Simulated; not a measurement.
```cif
data_cu2pd
_symmetry_space_group_name_H-M 'P6/mmm'
_symmetry_Int_Tables_number 191
_cell_length_a 4.1087
_cell_length_b 4.1087
_cell_length_c 2.5831
_cell_angle_alpha 90.000
_cell_angle_beta 90.000
_cell_angle_gamma 120.000
_cell_volume 37.76
loop_
_atom_site_label
_atom_site_type_symbol
_atom_site_symmetry_multiplicity
_atom_site_Wyckoff_symbol
_atom_site_fract_x
_atom_site_fract_y
_atom_site_fract_z
_atom_site_occupancy
Cu1 Cu 2 d 0.33333 0.66667 0.50000 1
Pd1 Pd 1 a 0.00000 0.00000 0.00000 1
_calc_subject 'Cu2Pd (built on the sites of a database entry of Li2Pt): phonons and vibrational spectra'
_calc_method 'DFT PBEsol, scalar-relativistic, plane waves, PAW'
_calc_program 'unnamed code'
_calc_settings_of_one_run 'cutoff 420 eV, 12×12×16 k-mesh, 3×3×4 q-mesh, Methfessel-Paxton occupations, smearing width 0.2 eV'
_calc_cost '5 runs, 6.8 min in all on 8 threads of Intel Xeon Platinum 8488C (Sapphire Rapids), shared host (the runs of this entry)'
_calc_notes 'The structure was built from a prototype and need not be the compound’s stable phase. The program’s warnings: eigensolver not converged, phonon interpolation lacks quadrupole term and vibrations at or below zero. With no gap, or one that is small against the smearing, the frequencies hang on the k mesh and the smearing, most of all near Kohn anomalies. A phonon run warned that its eigensolver left some bands unconverged in a pass. The starting cell was built on a prototype and not taken from a measurement, so the phase need not exist. These are harmonic frequencies at zero temperature: anharmonic shifts, linewidths and thermal expansion are left out.'
_calc_space_group_after_relaxation_within_0p01_a 'P6/mmm'
_calc_volume_per_atom '12.6 Å³'
_calc_electronic_character 'no gap on this mesh'
_calc_highest_optical_mode_at_the_zone_centre_no_lo_to_term '257 cm⁻¹'
_calc_lowest_optical_zone_centre_mode '-50.2 cm⁻¹'
_calc_lowest_mode_on_the_q_mesh_acoustic_modes_at_gamma_apart '-50.2 cm⁻¹'
_calc_highest_frequency_on_the_path_or_at_a_solved_wavevector '290 cm⁻¹'
_calc_imaginary_modes_on_the_3x3x4_q_mesh 'yes'
```

[Logs are printed without paths, hosts, clocks, repeated set-up lines and the standing remarks that a program may print on its own settings, such as how far it seeks lower states.]

[Hosts, paths, dates, database ids (printed as entryN), source tags and the programs' standing remarks are cut or masked in the printed files.]
